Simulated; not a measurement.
# CaTiO3 (model cell, started as cubic perovskite with Ti in the octahedra): a soft mode frozen in, part 3 of 3

Wanted: the energy along a soft mode of CaTiO3 (model cell, started as cubic perovskite with Ti in the octahedra) and the structure at the end.

DFT PBEsol, scalar-relativistic, plane waves, PAW; PAW set soft_1.

So far. Step 5 (Energy along the mode, all amplitudes (two of the runs …): The lowest of the steps tried is at 0.32 Å, 48.3 meV/atom below the parent; the bottom of the well need not coincide with a step. Step 7 (The new phase in its own primitive cell): The largest force component left is 0.032 meV/Å and the pressure is -0.001 GPa, within the tolerances set. The cell now holds 11.09 Å³/atom. The relaxed cell has a = 5.409, c = 13.129 Å (conventional setting).

### Step 8. Modes of the new phase, k-mesh 6×6×6

A relaxed structure may still be a saddle point, so its zone-centre modes are computed. The response to a homogeneous field gives the Born charges and the dielectric tensor.

The input, input.yaml:

```yaml
crystal:
  lattice:
    - [2.704306989, 1.5613323681, 4.3763014061]
    - [-2.704306989, 1.5613323681, 4.3763014061]
    - [0.0, -3.1226647362, 4.3763014061]
  atoms:
    - { symbol: Ca, position: [0.25, 0.25, 0.25] }
    - { symbol: Ca, position: [0.75, 0.75, 0.75] }
    - { symbol: Ti, position: [0.5, 0.5, 0.5] }
    - { symbol: Ti, position: [0.0, 0.0, 0.0] }
    - { symbol: O, position: [0.6791055429, 0.25, 0.8208944571] }
    - { symbol: O, position: [0.3208944571, 0.75, 0.1791055429] }
    - { symbol: O, position: [0.1791055429, 0.3208944571, 0.75] }
    - { symbol: O, position: [0.8208944571, 0.6791055429, 0.25] }
    - { symbol: O, position: [0.25, 0.8208944571, 0.6791055429] }
    - { symbol: O, position: [0.75, 0.1791055429, 0.3208944571] }
kpoints:
  mp_grid: { grid: [6, 6, 6] }
hamiltonian:
  xc: pbesol
  pseudopotentials: { kind: paw, paw: { folder: soft_1 }, xc_functional: pbe }
scf:
  occupations: { method: fixed }
output:
  eigenvalues: true
phonons:
  method: dfpt
  dielectric: true
  rigid_motions: translations
```

Run with:

```console
> dft run input.yaml --threads 8 --pin off --max-ram 16384MiB --backend cpu --events-out ev --progress --plain --runs-dir out
```

Numbers of over 12 decimals in the logs are rounded to 6 here.

Log:

```text
[...]
Crystal: 10 atoms, lattice volume = 110.869 Å³
Basis set: ecut = 420 eV, 2121 PW (Γ), exchange–correlation on 72×72×72 points (8 copies of the dense FFT grid, shifted against one another)
Bands: 50, of which v1, the nominal top of the filled ones, is band 40 counted from 1 (39 counted from 0)
Symmetry: 12 space group operations
k-points: 112 of 216 (irreducible under 1 space group operation, time reversal used)
[...]
SCF iter   1: F=—  HF=-11918.482818 eV  |F-HF|=—  |Δ(HF+E_count)|=         —  Δρ=6.24e-2  dr2=4.42e0  ethr=3.10e-3  ⟨swp⟩=5.3  Hψ=18756  notcnv=0  defer=697
[...]
SCF iter  10: F=-11917.378782 eV  HF=-11917.378782 eV  |F-HF|=7.28e-12  |Δ(HF+E_count)|=  7.08e-10  Δρ=2.41e-7  dr2=5.18e-11  ethr=1.00e-12  ⟨swp⟩=15.8  Hψ=38514  notcnv=0
SCF 1 converged in 10 iterations: F = -11917.378782 eV  dr2 = 5.18e-11
[...]
NSCF: frozen V_eff on 6 k-points
DFPT response loops at Γ: preconditioner auto → Resta (q_TF=auto, 2.584 Å⁻¹)  ε∞=5.0 (no band partly filled); β = 1.00, the filter's whole step (`scf.mixing.beta` (0.50) is not read by the response loops at its default; to damp them type it under 1.00, their step now; it binds the ground state too); Broyden in place of MSR1
── the response to a field inside a basis, on 6×6×6 k-points: an SCF that follows is theirs, and a resumed run solves both again ──
Bands: 41, of which v1, the nominal top of the filled ones, is band 40 counted from 1 (39 counted from 0)
k-points: 28 of 216
[...]
Eigensolver: Dense (28 Hₖ)
SCF iter   1: F=—  HF=-11917.231746 eV  |F-HF|=—  |Δ(HF+E_count)|=         —  Δρ=4.59e-4  dr2=5.70e-5  ethr=1.00e-1
[...]
SCF iter   5: F=-11917.231820 eV  HF=-11917.231820 eV  |F-HF|=9.60e-10  |Δ(HF+E_count)|=   1.03e-7  Δρ=5.70e-6  dr2=3.55e-8  ethr=5.01e-10
SCF 1 converged in 5 iterations: F = -11917.231820 eV  dr2 = 3.55e-8
[...]
SCF converged after 10 iterations
Free energy (F): -11917.378782 eV
[...]
Internal energy: -11917.378782 eV  (E = F + TS)
E sigma→0 (E₀):  -11917.378782 eV
Fermi energy:    9.156988 eV
[...]
--- Band table (eV; the first three rows and the last of 112) ---
  k-point 0: bands = [... 36 lower, 8.8187, 8.8875, 8.8875, 9.1570, 11.5100, 11.5100, 11.5284, 13.4074, ... 6 higher]
  k-point 1: bands = [... 36 lower, 8.7398, 8.8710, 8.9149, 9.0128, 11.7341, 11.7634, 11.8006, 13.4801, ... 6 higher]
  k-point 2: bands = [... 36 lower, 8.5413, 8.7448, 8.8558, 8.9037, 12.2397, 12.3073, 12.3269, 13.3168, ... 6 higher]
  k-point 111: bands = [... 36 lower, 8.3554, 8.3554, 8.4201, 8.4201, 12.7908, 12.7908, 12.9690, 12.9690, ... 6 higher]
--- Phonons (Γ-DFPT): 6 representative perturbations + reference, on 112 of 216 k-points (Σ response iterations 23) ---
  k mesh reduced under 1 symmetry operation, with k and −k counted as one. Each operation leaves every solved perturbation unchanged. A smaller set is not considered because the run solves the response to a homogeneous field
  ASR residual: 9.428e-5 → 0.000e0 eV/Å²; symmetrization residual: 6.553e-6 eV/Å²
  ASR residual per site (eV/Å²): 7.25e-5 7.25e-5 8.49e-5 8.49e-5 8.71e-5 8.71e-5 9.43e-5 9.43e-5 8.71e-5 8.71e-5
  Γ frequencies (cm⁻¹): -125.04 -50.69 -50.69 0.00 0.00 0.00 78.01 78.01 113.36 169.08 169.08 173.18 242.88 242.88 280.90 280.90 292.98 349.27 411.32 422.03 432.74 432.74 459.22 459.22 497.95 511.50 511.50 546.51 546.51 821.53
  ε∞ (high-frequency dielectric tensor):
        6.305919     0.000000     0.000000
        0.000000     6.305919     0.000000
        0.000000     0.000000     6.234543
  softest optical mode at Γ: -125.04 cm⁻¹; the repairs (sum rule, projections) moved no ω² at Γ by more than (2.28 cm⁻¹)²
  Born effective charges Z* (e; rows j = field, columns β = displacement):
    site 0:
         2.52299   -0.00000   -0.00000
         0.00000    2.52299    0.00000
         0.00000    0.00000    2.37573
    site 1:
         2.52299   -0.00000   -0.00000
         0.00000    2.52299    0.00000
         0.00000    0.00000    2.37573
    site 2:
         7.11014   -0.82930   -0.00000
         0.82930    7.11014    0.00000
         0.00000    0.00000    6.92408
    site 3:
         7.11014    0.82930   -0.00000
        -0.82930    7.11014    0.00000
         0.00000    0.00000    6.92408
    site 4:
        -3.76104    0.95262   -1.44361
         0.95262   -2.66105    0.83347
        -1.56338    0.90262   -3.09994
    site 5:
        -3.76104    0.95262   -1.44361
         0.95262   -2.66105    0.83347
        -1.56338    0.90262   -3.09994
    site 6:
        -2.11105   -0.00000   -0.00000
         0.00000   -4.31103   -1.66694
         0.00000   -1.80523   -3.09994
    site 7:
        -2.11105   -0.00000   -0.00000
         0.00000   -4.31103   -1.66694
         0.00000   -1.80523   -3.09994
    site 8:
        -3.76104   -0.95262    1.44361
        -0.95262   -2.66105    0.83347
         1.56338    0.90262   -3.09994
    site 9:
        -3.76104   -0.95262    1.44361
        -0.95262   -2.66105    0.83347
         1.56338    0.90262   -3.09994
  Z* charge neutrality: 5.657e-3 e pre-enforcement
  solved inside a basis spanned on kpoints, on 6×6×6 k-points, its susceptibility summed on 10×10×10: ε∞ is read to err by 2.4e-2, Z* by 4.2e-2 e (field_mesh: kpoints solves on kpoints); Z* is corrected for what the basis lacks
  optical modes at Γ without the LO–TO term, one row a degenerate level:
      ω (cm⁻¹)  modes    IR ((D/Å)²/amu)
       -125.04      1           102.3154
        -50.69      2             0.0000
         78.01      2           232.8517
        113.36      1             0.0000
        169.08      2             5.3095
        173.18      1            29.2188
        242.88      2             0.0000
[...]
optical modes at Γ + LO–TO along q̂ = [1.0000, 0.0000, 0.0000]:
      ω (cm⁻¹)  modes    IR ((D/Å)²/amu)
[...]
optical modes at Γ + LO–TO along q̂ = [0.0000, 1.0000, 0.0000]:
      ω (cm⁻¹)  modes    IR ((D/Å)²/amu)
[...]
optical modes at Γ + LO–TO along q̂ = [0.0000, 0.0000, 1.0000]:
      ω (cm⁻¹)  modes    IR ((D/Å)²/amu)
[...]
280.90      2            37.0561
        292.98      1             0.0000
        349.27      1             0.0000
        411.32      1             0.0000
        414.59      1            10.5233
        422.03      1             0.0000
        432.74      2            12.0542
        459.22      2             0.0000
        511.50      2             0.0000
        546.51      2            49.5739
        760.37      1           153.1881
        821.53      1             0.0000
```

The job ended after 2.4 min (8 threads of Intel Xeon at 2.70GHz, shared host; peak memory 2.8 GiB).

This step gave:

| Item | Value |
| --- | --- |
| sum-rule residual before enforcement | 9.43e-5 eV/Å² |
| miss of the charge sum rule | 0.005657 e |
| estimated error of the dielectric tensor | 0.02444 |
| estimated error of the Born charges | 0.04234 e |
| point group | -3m |
| highest optical mode at the zone centre (no LO-TO term) | 821.5 cm⁻¹ |
| lowest optical zone-centre mode | -125.0 cm⁻¹ |
| mean high-frequency dielectric constant | 6.282 |
| largest Born charge (third of the trace) | 7.048 e |
| top of the zone-centre spectrum with the field | 821.5 cm⁻¹ |

Without the LO-TO term. Patterns of degenerate modes are one choice out of their space. Modes at Γ, with each element's share of the kinetic energy (negative means imaginary):

| mode | frequency (cm⁻¹) | symmetry | Ca % | Ti % | O % |
| --- | --- | --- | --- | --- | --- |
| 1 | -125.0 | A2u | 29 | 8 | 62 |
| 2 | -50.7 | Eg | 12 | 0 | 88 |
| 3 | -50.7 | Eg | 12 | 0 | 88 |
| 4 | 0.0 | acoustic | 29 | 35 | 35 |
| 5 | 0.0 | acoustic | 29 | 35 | 35 |
| 6 | 0.0 | acoustic | 29 | 35 | 35 |
| 7 | 78.0 | Eu | 1 | 42 | 58 |
| 8 | 78.0 | Eu | 1 | 42 | 58 |
| 9 | 113.4 | A2g | 96 | 0 | 4 |
| 10 | 169.1 | Eu | 30 | 24 | 46 |
| 11 | 169.1 | Eu | 30 | 24 | 46 |
| 12 | 173.2 | A2u | 40 | 56 | 3 |
| 13 | 242.9 | Eg | 88 | 0 | 12 |
| 14 | 242.9 | Eg | 88 | 0 | 12 |
| 15 | 280.9 | Eu | 39 | 3 | 57 |
| 16 | 280.9 | Eu | 39 | 3 | 57 |
| 17 | 293.0 | A1g | 0 | 0 | 100 |
| 18 | 349.3 | A1u | 0 | 4 | 96 |
| 19 | 411.3 | A2g | 4 | 0 | 96 |
| 20 | 422.0 | A1u | 0 | 96 | 4 |
| 21 | 432.7 | Eu | 0 | 96 | 4 |
| 22 | 432.7 | Eu | 0 | 96 | 4 |
| 23 | 459.2 | Eg | 0 | 0 | 100 |
| 24 | 459.2 | Eg | 0 | 0 | 100 |
| 25 | 497.9 | A2u | 1 | 0 | 99 |
| 26 | 511.5 | Eg | 0 | 0 | 100 |
| 27 | 511.5 | Eg | 0 | 0 | 100 |
| 28 | 546.5 | Eu | 0 | 0 | 100 |
| 29 | 546.5 | Eu | 0 | 0 | 100 |
| 30 | 821.5 | A2g | 0 | 0 | 100 |

Displacements in mode 1 (-125.0 cm⁻¹), the largest set to 1:
```
Ca1  0.00  0.00  0.76
Ca2  0.00  0.00  0.76
Ti3  0.00  0.00  0.37
Ti4  0.00  0.00  0.37
O5   0.08 -0.05 -1.00
O6   0.08 -0.05 -1.00
O7   0.00  0.09 -1.00
O8   0.00  0.09 -1.00
O9  -0.08 -0.05 -1.00
O10 -0.08 -0.05 -1.00
```

Displacements in mode 2 (-50.7 cm⁻¹), the largest set to 1:
```
Ca1  0.00  0.39  0.00
Ca2  0.00 -0.39  0.00
Ti3  0.00  0.00  0.00
Ti4  0.00  0.00  0.00
O5  -0.07  0.58  0.50
O6   0.07 -0.58 -0.50
O7   0.00 -0.71  1.00
O8   0.00  0.71 -1.00
O9   0.07  0.58  0.50
O10 -0.07 -0.58 -0.50
```

Optical modes at the zone centre, without and with the macroscopic field of the longitudinal modes; each column is sorted by frequency, so a row need not hold one and the same mode. Modes with and without the field, by row:

| rank among optical modes | no field (cm⁻¹) | q along (1, 0, 0) (cm⁻¹) | q along (0, 0, 1) (cm⁻¹) |
| --- | --- | --- | --- |
| 1 | -125 | -125 | -50.7 |
| 2 | -50.7 | -50.7 | -50.7 |
| 3 | -50.7 | -50.7 | 78 |
| 4 | 78 | 78 | 78 |
| 5 | 78 | 113.4 | 113.4 |
| 6 | 113.4 | 167.3 | 135.9 |
| 7 | 169.1 | 169.1 | 169.1 |
| 8 | 169.1 | 173.2 | 169.1 |
| 9 | 173.2 | 242.9 | 242.9 |
| 10 | 242.9 | 242.9 | 242.9 |
| 11 | 242.9 | 258.1 | 280.9 |
| 12 | 280.9 | 280.9 | 280.9 |
| 13 | 280.9 | 293 | 293 |
| 14 | 293 | 349.3 | 349.3 |
| 15 | 349.3 | 411.3 | 411.3 |
| 16 | 411.3 | 414.8 | 414.6 |
| 17 | 422 | 422 | 422 |
| 18 | 432.7 | 432.7 | 432.7 |
| 19 | 432.7 | 459.2 | 432.7 |
| 20 | 459.2 | 459.2 | 459.2 |
| 21 | 459.2 | 489 | 459.2 |
| 22 | 497.9 | 497.9 | 511.5 |
| 23 | 511.5 | 511.5 | 511.5 |
| 24 | 511.5 | 511.5 | 546.5 |
| 25 | 546.5 | 546.5 | 546.5 |
| 26 | 546.5 | 779.5 | 760.4 |
| 27 | 821.5 | 821.5 | 821.5 |

Born charge (rows field, columns displacement) (e), principal values of the symmetric part by kind of site:

| atom | atoms with these values | low | middle | high | mean |
| --- | --- | --- | --- | --- | --- |
| Ca1 | 2 | 2.38 | 2.52 | 2.52 | 2.47 |
| Ti3 | 2 | 6.92 | 7.11 | 7.11 | 7.05 |
| O5 | 6 | -5.54 | -2.11 | -1.87 | -3.17 |

In full for Ti3:

```
 7.11 -0.83  0.00
 0.83  7.11  0.00
 0.00  0.00  6.92
```

High-frequency dielectric tensor:

```
6.31 0.00 0.00
0.00 6.31 0.00
0.00 0.00 6.23
```

Transverse modes; imaginary modes are left out. Lines of the infrared spectrum (strongest = 100):

| position (cm⁻¹) | label | relative intensity |
| --- | --- | --- |
| 78 | Eu | 100 |
| 113 | A2g | 0.0 |
| 169 | Eu | 2.3 |
| 173 | A2u | 13 |
| 243 | Eg | 0.0 |
| 281 | Eu | 16 |
| 293 | A1g | 0.0 |
| 349 | A1u | 0.0 |
| 411 | A2g | 0.0 |
| 422 | A1u | 0.0 |
| 433 | Eu | 5.2 |
| 459 | Eg | 0.0 |
| 498 | A2u | 14 |
| 512 | Eg | 0.0 |
| 546 | Eu | 21 |
| 822 | A2g | 0.0 |

Before it was imposed, the acoustic sum rule was missed by 9.4e-5 eV/Å² and the charge sum rule by 0.0057 e. Small misses are needed for a sound result but don't prove that mesh and cutoff are converged. The lowest optical mode is imaginary, 125.0i cm⁻¹, so the energy falls along it.

### Step 9. Outcome

```yaml
unstable_mode_of_the_parent: q = (-0.5, -0.5, -0.5), 208i cm⁻¹
depth_at_the_lowest_point_sampled: 48.3 meV/atom
largest_atomic_shift_at_that_point: 0.32 Å
space_group_reached_within_0p01_a: R-3c
energy_gained_over_the_parent_first_relaxation_on_the_mesh_of_the_frozen_mode: 55.4 meV/atom
volume_per_atom_phase_reached: 11.1 Å³
gap_on_the_k_mesh_phase_reached: 2.35 eV
lowest_optical_zone_centre_mode_phase_reached: -125 cm⁻¹
highest_optical_mode_at_the_zone_centre_no_lo_to_term_phase_reached: 822 cm⁻¹
```

Along this mode the structure falls into R-3c, 55.4 meV/atom below the parent. At the parent's cell the well is 48.27 meV/atom deep on the steps tried, with its lowest point at a shift of 0.32 Å. Relaxing atoms and cell changes the gain by +7.17 meV/atom against the lowest step (energies at zero smearing). The new phase still has an imaginary mode at the zone centre of its cell, so it is a saddle point on the way to a lower structure. Of the 4 patterns followed to their end from this parent, this one ends 3.03 meV/atom above the lowest, Imma. Each path keeps the symmetry of its pattern, so a lower phase may lie along a pattern not tried. The PAW files were made for PBE and serve the other functionals too. The starting cell was built on a prototype and not taken from a measurement, so the phase need not exist.

[Logs are printed without paths, hosts, clocks, repeated set-up lines and the standing remarks that a program may print on its own settings, such as how far it seeks lower states.]

[Hosts, paths, dates, database ids (printed as entryN), source tags and the programs' standing remarks are cut or masked in the printed files.]
